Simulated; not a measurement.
# Simulated STM of Au(100)-(2x1)-As, hollow site, part 2 of 3

What would an STM show on Au(100)-(2x1)-As, hollow site at several biases?

Plane-wave DFT, LDA, built-in PAW (the session's first sound run).

So far, work function, upper face (eV): step 2 (relaxation) 4.84.

## (3) Images and spectra

This step: plane-wave DFT, LDA, built-in PAW; Tersoff-Hamann images.

In the Tersoff-Hamann model the current follows the density of the states between the Fermi level and the bias, at the tip's place. That density is a faint tail, so the mesh is dense, empty bands are added and converged tightly, and narrow windows give the spectrum.

Input file input.yaml:

```yaml
crystal:
  lattice:
    - [5.7699913345, 0.0, 0.0]
    - [0.0, 2.8849956672, 0.0]
    - [0.0, 0.0, 24.7327616067]
  atoms:
    - { symbol: Au, position: [0.25, 0.5, 0.3436737124] }
    - { symbol: Au, position: [0.75, 0.5, 0.3436737124] }
    - { symbol: Au, position: [0.0, 0.0, 0.4261554034] }
    - { symbol: Au, position: [0.5, 0.0, 0.4261554034] }
    - { symbol: Au, position: [0.25, 0.5, 0.5054656304] }
    - { symbol: Au, position: [0.75, 0.5, 0.508134802] }
    - { symbol: Au, position: [-0.0108240884, 0.0, 0.5893691166] }
    - { symbol: Au, position: [0.5108240884, 0.0, 0.5893691166] }
    - { symbol: As, position: [0.25, 0.5, 0.6521370203] }
kpoints:
  mp_grid: { grid: [10, 20, 1] }
hamiltonian:
  xc: lda
scf:
  occupations: { method: fermi_dirac, width: 0.05 }
  convergence: { dr2_threshold: 1.0e-09 }
  n_extra_bands: 20
efield:
  axis: 3
  dipole_correction: true
  ramp_position: 0.97
  ramp_width: 0.06
output:
  band_densities:
    - { e_range: [-0.05, 0] }
    - { e_range: [-0.4, 0] }
    - { e_range: [-1.2, 0] }
    - { e_range: [0, 0.05] }
    - { e_range: [0, 0.4] }
    - { e_range: [0, 1.2] }
    - { e_range: [-2.0, -1.8] }
    - { e_range: [-1.8, -1.6] }
    - { e_range: [-1.6, -1.4] }
    - { e_range: [-1.4, -1.2] }
    - { e_range: [-1.2, -1.0] }
    - { e_range: [-1.0, -0.8] }
    - { e_range: [-0.8, -0.6] }
    - { e_range: [-0.6, -0.4] }
    - { e_range: [-0.4, -0.2] }
    - { e_range: [-0.2, 0.0] }
    - { e_range: [0.0, 0.2] }
    - { e_range: [0.2, 0.4] }
    - { e_range: [0.4, 0.6] }
    - { e_range: [0.6, 0.8] }
    - { e_range: [0.8, 1.0] }
    - { e_range: [1.0, 1.2] }
    - { e_range: [1.2, 1.4] }
    - { e_range: [1.4, 1.6] }
    - { e_range: [1.6, 1.8] }
    - { e_range: [1.8, 2.0] }
  band_residual_tolerance: 0.0001
  dos: { projected: true, e_range: [-5, 4] }
  write_potential: true
  write_density: true
  volumetric_format: npy
```

Command:

```sh
$ dft run input.yaml --threads 4 --pin off --max-ram 6144MiB --backend cpu --events-out ev --progress --plain --runs-dir out
```

Numbers of over 12 decimals in the logs are rounded to 6 here.

What it wrote:

```text
[...]
Crystal: 9 atoms, lattice volume = 411.711 Å³
Basis set: ecut = 420 eV, 8085 PW (Γ)
Bands: 104, of which v1, the nominal top of the filled ones, is band 84 counted from 1 (83 counted from 0)
Symmetry: 4 space group operations
[...]
k-points: 66 of 200
[...]
SCF iter   1: F=—  HF=-107690.993298 eV  |F-HF|=—  |Δ(HF+E_count)|=         —  Δρ=5.82e-3  dr2=1.27e0  ethr=1.77e-3  p=0.011 e·Å  D=4.67e-3 V/Å  ΔV_dip=-0.12 eV  dr2_dipole=6.05e-1  V_vac-E_F(+/−)=4.90/5.02 eV  ⟨swp⟩=8.3  Hψ=31068  notcnv=0  defer=451
[...]
SCF iter  10: F=-107690.920706 eV  HF=-107690.920706 eV  |F-HF|=2.33e-9  |Δ(HF+E_count)|=   3.41e-9  Δρ=2.88e-7  dr2=2.50e-10  ethr=1.00e-12  p=0.068 e·Å  D=3.01e-2 V/Å  ΔV_dip=-0.74 eV  dr2_dipole=4.73e-14  V_vac-E_F(+/−)=4.82/5.56 eV  ⟨swp⟩=21.5  Hψ=34890  notcnv=0
SCF 1 converged in 10 iterations: F = -107690.920706 eV  dr2 = 2.50e-10
[...]
SCF converged after 10 iterations
Free energy (F): -107690.920706 eV
[...]
Internal energy: -107690.894558 eV  (E = F + TS)
E sigma→0 (E₀):  -107690.907632 eV
Entropy (-TS):   -0.026148 eV (-2.905 meV/atom)
Fermi energy:    4.022536 eV
Dipole field:    D = 0.030094 V/Å  (p = 0.068472 e·Å, saw-weighted, corrected)
Work function:   Φ+ = 4.8154 eV   Φ− = 5.5597 eV
[...]
--- Band table (eV; the first three rows and the last of 66) ---
  k-point 0: bands = [... 80 lower, 2.2438, 2.4958, 2.7044, 3.4344, 3.5439, 3.8618, 4.1922, 5.1758, ... 16 higher]
  k-point 1: bands = [... 80 lower, 2.2341, 2.5998, 2.7694, 3.5594, 3.6561, 3.9335, 4.2960, 5.3337, ... 16 higher]
  k-point 2: bands = [... 80 lower, 2.2764, 2.8447, 2.8774, 3.8337, 3.9204, 4.1553, 4.6216, 5.7456, ... 16 higher]
  k-point 65: bands = [... 80 lower, 4.2798, 4.4426, 4.7597, 5.1689, 5.2370, 5.5404, 6.2425, 6.7308, ... 16 higher]
--- Band densities, each state counted as filled ---
  window                                       electrons  max residual (eV)  cut levels
  e_range: [-0.05, 0]                           0.200000             3.6e-6           0
  e_range: [-0.4, 0]                            1.200000             3.6e-6           0
  e_range: [-1.2, 0]                            3.810000             3.6e-6           0
  e_range: [0, 0.05]                            0.140000             5.0e-6           0
  e_range: [0, 0.4]                             1.200000             3.3e-5           0
  e_range: [0, 1.2]                             3.490000             3.5e-5           0
  e_range: [-2, -1.8]                           3.380000             2.5e-6           0
  e_range: [-1.8, -1.6]                         2.370000             2.6e-6           0
  e_range: [-1.6, -1.4]                         1.100000             2.8e-6           0
  e_range: [-1.4, -1.2]                         0.650000             2.1e-6           0
  e_range: [-1.2, -1]                           0.790000             2.8e-6           0
  e_range: [-1, -0.8]                           0.490000             2.6e-6           0
  e_range: [-0.8, -0.6]                         0.540000             2.8e-6           0
  e_range: [-0.6, -0.4]                         0.790000             2.8e-6           0
  e_range: [-0.4, -0.2]                         0.420000             2.7e-6           0
  e_range: [-0.2, 0]                            0.780000             3.6e-6           0
  e_range: [0, 0.2]                             0.640000             2.9e-5           0
  e_range: [0.2, 0.4]                           0.560000             3.3e-5           0
  e_range: [0.4, 0.6]                           0.450000             3.4e-5           0
  e_range: [0.6, 0.8]                           0.560000             3.5e-5           0
  e_range: [0.8, 1]                             0.440000             2.7e-5           0
  e_range: [1, 1.2]                             0.840000             3.5e-5           0
  e_range: [1.2, 1.4]                           0.410000             3.2e-5           0
  e_range: [1.4, 1.6]                           0.590000             3.1e-5           0
  e_range: [1.6, 1.8]                           0.520000             2.0e-5           0
  e_range: [1.8, 2]                             0.750000             3.3e-5           0
```

Elapsed: 3.5 min, on 4 threads of Arm Neoverse N1, shared host; peak memory 3 GiB.

Numbers from this step:

```yaml
energy_at_zero_smearing: -107690.9076 eV
work_function_upper_face: 4.815 eV
work_function_lower_face: 5.560 eV
dipole_along_the_normal: 0.06847 e·Å
decay_constant_at_minus_0p05_v: 1.383 Å⁻¹
decay_constant_at_minus_0p4_v: 1.283 Å⁻¹
decay_constant_at_minus_1p2_v: 1.284 Å⁻¹
decay_constant_at_plus_0p05_v: 1.364 Å⁻¹
decay_constant_at_plus_0p4_v: 1.282 Å⁻¹
decay_constant_at_plus_1p2_v: 1.165 Å⁻¹
step_between_the_vacuum_levels: -0.7443 eV
```

Tip height over the top atom over a1 and a2. Constant current at the density 1.422e-06 e/Å^3, sample bias +0.05 V.

Ten even steps from '_' (2.13 Å) to '@' (3.80 Å):
```
##%%@@@@@@@@@@@@@@%%##**++--..__..--++**
##%%@@@@@@@@@@@@@@%%##**++--..__..--++**
##%%@@@@@@@@@@@@@@%%##**++--..__..--++**
##%%@@@@@@@@@@@@@@%%##**++--..__..--++**
##%%@@@@@@@@@@@@@@%%##**++--..__..--++**
##%%@@@@@@@@@@@@@@%%##**++--..__..--++**
##%%@@@@@@@@@@@@@@%%##**++--..__..--++**
##%%@@@@@@@@@@@@@@%%##**++--..__..--++**
##%%@@@@@@@@@@@@@@%%##**++--..__..--++**
##%%@@@@@@@@@@@@@@%%##**++--..__..--++**
##%%@@@@@@@@@@@@@@%%##**++--..__..--++**
##%%@@@@@@@@@@@@@@%%##**++--..__..--++**
##%%@@@@@@@@@@@@@@%%##**++--..__..--++**
##%%@@@@@@@@@@@@@@%%##**++--..__..--++**
##%%@@@@@@@@@@@@@@%%##**++--..__..--++**
##%%@@@@@@@@@@@@@@%%##**++--..__..--++**
##%%@@@@@@@@@@@@@@%%##**++--..__..--++**
##%%@@@@@@@@@@@@@@%%##**++--..__..--++**
##%%@@@@@@@@@@@@@@%%##**++--..__..--++**
##%%@@@@@@@@@@@@@@%%##**++--..__..--++**
```
Columns: a1 from 0 to 0.95; rows upwards: a2 from 0 to 0.95.

Tip height over the top atom over a1 and a2. Constant current at the density 6.057e-05 e/Å^3, sample bias +1.2 V.

Ten even steps from '_' (2.68 Å) to '@' (3.79 Å):
```
**##%%@@@@@@@@@@%%##**++--::______::--++
**##%%@@@@@@@@@@%%##**++--::______::--++
**##%%@@@@@@@@@@%%##**++--::______::--++
**%%%%@@@@@@@@@@%%%%**++--::______::--++
**%%%%@@@@@@@@@@%%%%**++==::______::==++
##%%%%@@@@@@@@@@%%%%##++==::______::==++
##%%%%@@@@@@@@@@%%%%##++==::______::==++
##%%%%@@@@@@@@@@%%%%##++==::______::==++
##%%%%@@@@@@@@@@%%%%##++==::______::==++
##%%%%@@@@@@@@@@%%%%##++==::______::==++
##%%%%@@@@@@@@@@%%%%##++==::______::==++
##%%%%@@@@@@@@@@%%%%##++==::______::==++
##%%%%@@@@@@@@@@%%%%##++==::______::==++
##%%%%@@@@@@@@@@%%%%##++==::______::==++
**%%%%@@@@@@@@@@%%%%**++==::______::==++
**%%%%@@@@@@@@@@%%%%**++--::______::--++
**##%%@@@@@@@@@@%%##**++--::______::--++
**##%%@@@@@@@@@@%%##**++--::______::--++
**##%%@@@@@@@@@@%%##**++--::______::--++
**##%%@@@@@@@@@@%%##**++--::______::--++
```
Columns: a1 from 0 to 0.95; rows upwards: a2 from 0 to 0.95.

Tip height over the top atom over a1 and a2. Constant current at the density 1.305e-06 e/Å^3, sample bias -0.05 V.

Values in Å, 12 rows by 16 columns, each cell a mean:
```
3.45 3.56 3.64 3.69 3.70 3.68 3.63 3.55 3.41 3.26 3.11 2.98 2.92 3.00 3.13 3.29
3.46 3.57 3.65 3.70 3.71 3.69 3.64 3.55 3.42 3.27 3.11 2.98 2.92 3.00 3.14 3.30
3.47 3.58 3.66 3.71 3.72 3.70 3.65 3.56 3.42 3.28 3.12 2.98 2.93 3.00 3.14 3.30
3.48 3.59 3.67 3.72 3.74 3.71 3.66 3.58 3.44 3.28 3.12 2.98 2.93 3.00 3.15 3.31
3.49 3.60 3.68 3.73 3.75 3.72 3.67 3.58 3.44 3.29 3.13 2.98 2.93 3.01 3.15 3.32
3.49 3.60 3.68 3.73 3.75 3.73 3.67 3.59 3.45 3.29 3.13 2.98 2.93 3.01 3.16 3.32
3.49 3.60 3.68 3.73 3.75 3.73 3.67 3.59 3.44 3.29 3.13 2.98 2.93 3.01 3.15 3.32
3.48 3.59 3.68 3.72 3.74 3.72 3.66 3.58 3.44 3.29 3.12 2.98 2.93 3.00 3.15 3.31
3.47 3.58 3.67 3.71 3.73 3.71 3.65 3.57 3.43 3.28 3.12 2.98 2.93 3.00 3.15 3.31
3.46 3.57 3.65 3.70 3.72 3.69 3.64 3.56 3.42 3.27 3.11 2.98 2.93 3.00 3.14 3.30
3.45 3.56 3.64 3.69 3.71 3.68 3.63 3.55 3.41 3.27 3.11 2.98 2.92 3.00 3.14 3.29
3.45 3.56 3.64 3.69 3.70 3.68 3.63 3.54 3.41 3.26 3.11 2.98 2.92 3.00 3.13 3.29
```
Columns: a1 from 0 to 0.95; rows upwards: a2 from 0 to 0.95.

Tip height over the top atom over a1 and a2. Constant current at the density 2.630e-05 e/Å^3, sample bias -1.2 V.

Values in Å, 12 rows by 16 columns, each cell a mean:
```
3.45 3.58 3.66 3.72 3.73 3.71 3.65 3.56 3.40 3.22 3.01 2.80 2.70 2.83 3.04 3.25
3.46 3.58 3.67 3.73 3.74 3.72 3.66 3.57 3.41 3.23 3.02 2.80 2.71 2.84 3.05 3.26
3.47 3.60 3.68 3.74 3.75 3.73 3.67 3.58 3.42 3.24 3.03 2.82 2.72 2.85 3.07 3.28
3.49 3.61 3.70 3.75 3.76 3.74 3.68 3.59 3.43 3.26 3.04 2.83 2.73 2.86 3.08 3.29
3.49 3.62 3.70 3.76 3.77 3.75 3.69 3.60 3.44 3.27 3.05 2.84 2.74 2.87 3.09 3.30
3.50 3.62 3.71 3.76 3.78 3.75 3.70 3.60 3.45 3.27 3.06 2.84 2.74 2.88 3.10 3.30
3.50 3.62 3.71 3.76 3.77 3.75 3.69 3.60 3.45 3.27 3.06 2.84 2.74 2.88 3.09 3.30
3.49 3.61 3.70 3.75 3.77 3.74 3.69 3.59 3.44 3.26 3.05 2.83 2.73 2.87 3.09 3.29
3.48 3.60 3.69 3.74 3.76 3.73 3.68 3.58 3.43 3.25 3.04 2.82 2.73 2.86 3.07 3.28
3.46 3.59 3.68 3.73 3.75 3.72 3.66 3.57 3.41 3.23 3.02 2.81 2.71 2.84 3.06 3.27
3.45 3.58 3.67 3.72 3.74 3.71 3.65 3.56 3.40 3.22 3.01 2.80 2.70 2.83 3.05 3.26
3.45 3.57 3.66 3.72 3.73 3.71 3.65 3.56 3.40 3.22 3.00 2.79 2.70 2.83 3.04 3.25
```
Columns: a1 from 0 to 0.95; rows upwards: a2 from 0 to 0.95.

Density over a1 and a2. Constant height 3.5 Å over the top atom, sample bias -1.2 V.

Ten even steps from '_' (0.55 × 1e-5 e/Å³) to '@' (5.68 × 1e-5 e/Å³):
```
--==**##%%%%%%##**==--::..__________..::
--==**##%%%%%%##**==--::..__________..::
--==**##%%%%%%##**==--::..__________..::
--==**##%%%%%%##**==--::..__________..::
--==**##%%@@%%##**==--::..__________..::
--++**%%@@@@@@%%**++--::..__________..::
--++**%%@@@@@@%%**++--::..__________..::
--++**%%@@@@@@%%**++--::..__________..::
--++##%%@@@@@@%%##++--::..__________..::
--++##%%@@@@@@%%##++--::..__________..::
--++##%%@@@@@@%%##++--::..__________..::
--++**%%@@@@@@%%**++--::..__________..::
--++**%%@@@@@@%%**++--::..__________..::
--++**%%@@@@@@%%**++--::..__________..::
--==**##%%@@%%##**==--::..__________..::
--==**##%%%%%%##**==--::..__________..::
--==**##%%%%%%##**==--::..__________..::
--==**##%%%%%%##**==--::..__________..::
--==**##%%%%%%##**==--::..__________..::
--==**##%%%%%%##**==--::..__________..::
```
Columns: a1 from 0 to 0.95; rows upwards: a2 from 0 to 0.95.

Local density of states 4 A over the top atom against energy, zero at the Fermi level; values in e/(Å³ eV):

| energy (eV) | mean over the cell | over As (atom 9) | over Au (atom 7) |
| --- | --- | --- | --- |
| -1.90 | 2.6e-6 | 5.6e-6 | 2.1e-6 |
| -1.70 | 3.8e-6 | 7.7e-6 | 3.3e-6 |
| -1.50 | 6.1e-6 | 1.2e-5 | 5.3e-6 |
| -1.30 | 2.1e-6 | 4.4e-6 | 1.9e-6 |
| -1.10 | 4.1e-6 | 7.8e-6 | 3.7e-6 |
| -0.90 | 3.3e-6 | 6.7e-6 | 2.8e-6 |
| -0.70 | 3.8e-6 | 7.0e-6 | 3.4e-6 |
| -0.50 | 1.1e-5 | 2.2e-5 | 1.0e-5 |
| -0.30 | 6.9e-6 | 1.3e-5 | 6.2e-6 |
| -0.10 | 7.1e-6 | 1.4e-5 | 6.0e-6 |
| -0.03 | 6.5e-6 | 1.3e-5 | 5.7e-6 |
| 0.03 | 7.3e-6 | 1.5e-5 | 6.8e-6 |
| 0.10 | 9.0e-6 | 1.8e-5 | 7.7e-6 |
| 0.30 | 7.2e-6 | 1.4e-5 | 6.2e-6 |
| 0.50 | 7.9e-6 | 1.6e-5 | 7.0e-6 |
| 0.70 | 1.4e-5 | 2.7e-5 | 1.3e-5 |
| 0.90 | 1.1e-5 | 2.2e-5 | 1.0e-5 |
| 1.10 | 4.4e-5 | 8.1e-5 | 4.2e-5 |
| 1.30 | 1.6e-5 | 3.2e-5 | 1.5e-5 |
| 1.50 | 2.6e-5 | 4.8e-5 | 2.2e-5 |
| 1.70 | 7.9e-6 | 1.3e-5 | 7.1e-6 |
| 1.90 | 7.6e-5 | 1.3e-4 | 7.1e-5 |

States from 0 to 1.2 eV. Planar mean of the window's density against height over the top atom:

| height over the top atom (Å) | planar mean of the window's density (e/Å³) |
| --- | --- |
| 1.50 | 0.00508 |
| 1.75 | 0.00307 |
| 2.00 | 0.00181 |
| 2.25 | 0.00105 |
| 2.50 | 6.0e-4 |
| 2.75 | 3.4e-4 |
| 3.00 | 1.9e-4 |
| 3.25 | 1.1e-4 |
| 3.50 | 6.1e-5 |
| 3.75 | 3.4e-5 |
| 4.00 | 1.9e-5 |
| 4.25 | 1.1e-5 |
| 4.50 | 5.9e-6 |
| 4.75 | 3.3e-6 |
| 5.00 | 1.8e-6 |
| 5.25 | 1.0e-6 |
| 5.50 | 5.7e-7 |
| 5.75 | 3.2e-7 |
| 6.00 | 1.8e-7 |
| 6.25 | 1.0e-7 |
| 6.50 | 5.8e-8 |
| 6.75 | 3.3e-8 |
| 7.00 | 1.9e-8 |

Projected DOS per atom over height of the atomic layer and energy from the Fermi level. Layers: Au2 Au2 Au2 Au2 As from below.

Values in states/eV, 22 rows by 5 columns, each cell a mean:
```
0.10 0.11 0.15 0.26 0.35
0.17 0.18 0.21 0.26 0.45
0.26 0.24 0.26 0.28 0.54
0.40 0.26 0.24 0.19 0.33
0.17 0.18 0.17 0.22 0.45
0.18 0.19 0.18 0.22 0.52
0.17 0.19 0.17 0.17 0.57
0.21 0.24 0.20 0.20 0.52
0.23 0.22 0.18 0.18 0.63
0.28 0.24 0.23 0.22 0.73
0.30 0.28 0.22 0.25 0.68
0.27 0.27 0.25 0.23 0.52
0.44 0.29 0.31 0.30 0.56
1.04 0.82 0.70 0.51 0.74
2.92 2.70 1.85 0.78 0.45
3.13 2.22 1.61 1.04 0.49
3.09 1.31 2.32 1.36 0.52
2.94 1.42 2.08 1.73 0.53
2.46 1.45 1.62 2.60 0.49
2.16 1.53 1.38 2.03 0.43
2.17 2.63 2.61 2.58 0.45
1.41 1.92 2.17 2.68 0.54
```
Columns: height of the atomic layer (Å) from 8.5 to 16.1 (not evenly spaced); rows upwards: energy from the Fermi level (eV) from -4.97 to 3.92.

Band density in the ca plane at fractional y = 0.500, with atoms of Au and As within 0.2 Å of it.

Ten even steps from '0' (-1.43 × 1e-3 Å⁻³) to '9' (7.27 × 1e-3 Å⁻³), each cell a mean:
```
22222222222222222222222222111111111111111111
22243222222224443222222211111111111111111111
22265211122237897222222111111111111111111111
23365321112236996222222111111111111111111111
22255211122237897222222111111111111111111111
22243222222224443222222211111111111111111111
22222222222222222222222222111111111111111111
22222222222222222222222222221111111111111111
23333222222222222222223444322111111111111111
33344222122223433222246655542211111111111111
33387322111224553222358503653211111111111111
33387322111224653222358503653211111111111111
33344222122223433222246655532211111111111111
23332222222222222222223444322111111111111111
22222222222222222222222222221111111111111111
```
Columns run along c (16.0 Å, from fractional 0.30 to 0.94 of the cell), rows up along a (5.8 Å). Atoms in or near the plane, at fractional coordinates: Au at (0.34, 0.25), Au at (0.34, 0.75), Au at (0.51, 0.25), Au at (0.51, 0.75), As at (0.65, 0.25).

Band density in the ca plane at fractional y = 0.500, with atoms of Au and As within 0.2 Å of it.

Ten even steps from '0' (-0.47 × 1e-2 Å⁻³) to '9' (4.31 × 1e-2 Å⁻³), each cell a mean:
```
12222111111112211122111111111111000000000000
23333211111123332222111111111110000000000000
34365311111225674211111111111100000000000000
35498521111225995211111111111100000000000000
34365311111225674211111111111100000000000000
22333211111123332222111111111110000000000000
12222111111112211122111111111111000000000000
12221111111111111111112222211111100000000000
12222211111112222111123444321111100000000000
23344211111125554211135545532111100000000000
23376411111136974211236402542111110000000000
23376411111136974211236402542111110000000000
23344211111125554211135555532111100000000000
12222111111112222111123454321111100000000000
12221111111111111111112222211111100000000000
```
Columns run along c (16.0 Å, from fractional 0.30 to 0.94 of the cell), rows up along a (5.8 Å). Atoms in or near the plane, at fractional coordinates: Au at (0.34, 0.25), Au at (0.34, 0.75), Au at (0.51, 0.25), Au at (0.51, 0.75), As at (0.65, 0.25).

Band density in the ca plane at fractional y = 0.500, with atoms of Au and As within 0.2 Å of it.

Ten even steps from '0' (-0.01 Å⁻³) to '9' (0.15 Å⁻³), each cell a mean:
```
11221111111111111111111111100000000000000000
12354211111112332111111110000000000000000000
23376310111124664111111000000000000000000000
23388410011125896211110000000000000000000000
23376310111124664111111000000000000000000000
12344211111112332111111110000000000000000000
11221111111111111111111111100000000000000000
11111111111111111111111222110000000000000000
11232111111112221111112344311000000000000000
12365211111125553111124444421100000000000000
23387411001136974211124301431100000000000000
23387411001136974211124201431100000000000000
12365211111125553111124444421100000000000000
11232111111112221111112344311000000000000000
11111111111111111111111222110000000000000000
```
Columns run along c (16.0 Å, from fractional 0.30 to 0.94 of the cell), rows up along a (5.8 Å). Atoms in or near the plane, at fractional coordinates: Au at (0.34, 0.25), Au at (0.34, 0.75), Au at (0.51, 0.25), Au at (0.51, 0.75), As at (0.65, 0.25).

By hand: a state at energy E under a flat barrier decays with κ = 0.512 √(barrier in eV) Å⁻¹. For the window at +0.05 V the mean barrier is 4.82 − (+0.03) = 4.79 eV, so κ = 1.12 Å⁻¹ for states at the zone centre; the fit gives 1.36 Å⁻¹. It is larger, as for states with momentum along the surface, which decay faster.

Over the biases and setpoints the corrugation runs from 0.84 to 1.7 Å.

(Continued in part 3 of 3.)

[Logs are printed without paths, hosts, clocks, repeated set-up lines and the standing remarks that a program may print on its own settings, such as how far it seeks lower states.]

[Hosts, paths, dates, database ids (printed as entryN), source tags and the programs' standing remarks are cut or masked in the printed files.]
